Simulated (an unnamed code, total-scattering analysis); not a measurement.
## Worked example: from partials to totals in La4Ti9O24

A simulated model of La4Ti9O24 at 2000 K, fixed volume (mean pressure 6.6 GPa), from ab initio molecular dynamics with the unnamed code (PBE, plane waves, PAW default files, Langevin thermostat, no spin, fixed volume), at a lowered cutoff of 330 eV. The average runs over 0.86 ps of 74 atoms, so shells between rare elements are rough. Mean temperature 2125 K, largest m.s.d. 1.87 Å², energy drift -3 meV an atom (last third less first, no steady trend), Langevin friction 10 ps⁻¹; the first quarter of the run is discarded. Preparation: a classical melt of Nd4Ti9O24 with the elements renamed and the cell rescaled, then 0.2 ps at 2800 K with a cheaper basis and a friction of 10 ps⁻¹ (mean temperature of the first stage 2894 K), too short to forget the start in full. So short a stretch relaxes bonds and nearest shells but still remembers its start. It is a liquid as far as so short a run tells. Atom fractions La 0.1081, Ti 0.2432, O 0.6486; masses La 138.905, Ti 47.867, O 15.999 u; density 4.6000 g/cm³; coherent lengths La 8.24, Ti -3.37, O 5.8037 fm. Faber–Ziman partials at a few Q:

| Q (Å⁻¹) | S O–O | S La–O | S Ti–O | S La–Ti | S La–La | S Ti–Ti |
| --- | --- | --- | --- | --- | --- | --- |
| 2.70 | 2.333 | 2.281 | -0.637 | -0.466 | -0.626 | 1.397 |
| 2.80 | 2.110 | 2.524 | -0.225 | -0.528 | -0.203 | 0.978 |
| 5.30 | 1.161 | 1.195 | 0.701 | 0.944 | 1.299 | 0.932 |

The pair function g(TiO), r in Å, every 0.06 Å up to its first minimum: 1.53 0.03, 1.59 0.25, 1.65 1.16, 1.71 2.99, 1.77 4.72, 1.83 5.12, 1.89 5.37, 1.95 4.31, 2.01 3.35, 2.07 2.48, 2.13 1.85, 2.19 1.43, 2.25 1.10, 2.31 0.87, 2.37 0.55, 2.43 0.51, 2.49 0.43, 2.55 0.38, 2.61 0.31, 2.67 0.31, 2.73 0.30, 2.79 0.25.

**Tasks.** (a) The number density. (b) The neutron weights. (c) The neutron S(Q) at the listed Q. (d) The number of O around Ti.

(a) The mean mass is 0.1081×138.905 + 0.2432×47.867 + 0.6486×15.999 = 37.034 u, so ρ₀ = 4.6000/(37.034 × 1.66054) = 0.07480 Å⁻³.

(b) ⟨b⟩ = 0.1081×8.24 + 0.2432×(-3.37) + 0.6486×5.8037 = 3.835 fm. The weight of a pair is ci cj bi bj (2 − δij)/⟨b⟩²: O–O 0.963, La–O 0.456, Ti–O -0.419, La–Ti -0.099, La–La 0.054, Ti–Ti 0.046; they sum to 1.000.

(c) S = 1 + Σ w (Sij − 1). At 2.70 Å⁻¹: 1 + 1.284 + 0.584 + 0.687 + 0.146 − 0.088 + 0.018 = 3.631; O–O pushes up most; La–La pulls down most. At 2.80 Å⁻¹: 1 + 1.069 + 0.695 + 0.514 + 0.152 − 0.065 − 0.001 = 3.364; O–O pushes up most; La–La pulls down most. At 5.30 Å⁻¹: 1 + 0.155 + 0.089 + 0.125 + 0.006 + 0.016 − 0.003 = 1.388; O–O pushes up most.

(d) n = 4πρ₀ c(O) Σ r² g Δr. The sum Σ r² g over the listed points is 149.5 Å², so n = 4π × 0.07480 × 0.6486 × 149.5 × 0.06 = 5.47; counting pairs in the frames up to 2.82 Å gives 5.46. By balance, each O has n c(Ti)/c(O) = 2.05 Ti.

Measured cost of this study's runs, whether or not they are used above (unnamed code, PBE, La4Ti9O24, 74 atoms, k-mesh 1×1×1), all on 4 threads of Arm Neoverse V1, shared host:

| run | cutoff | wall time |
| --- | --- | --- |
| dynamics stopped short of 107 steps | 320 eV | 16 min |
| dynamics of 762 steps | 330 eV | 2 h |
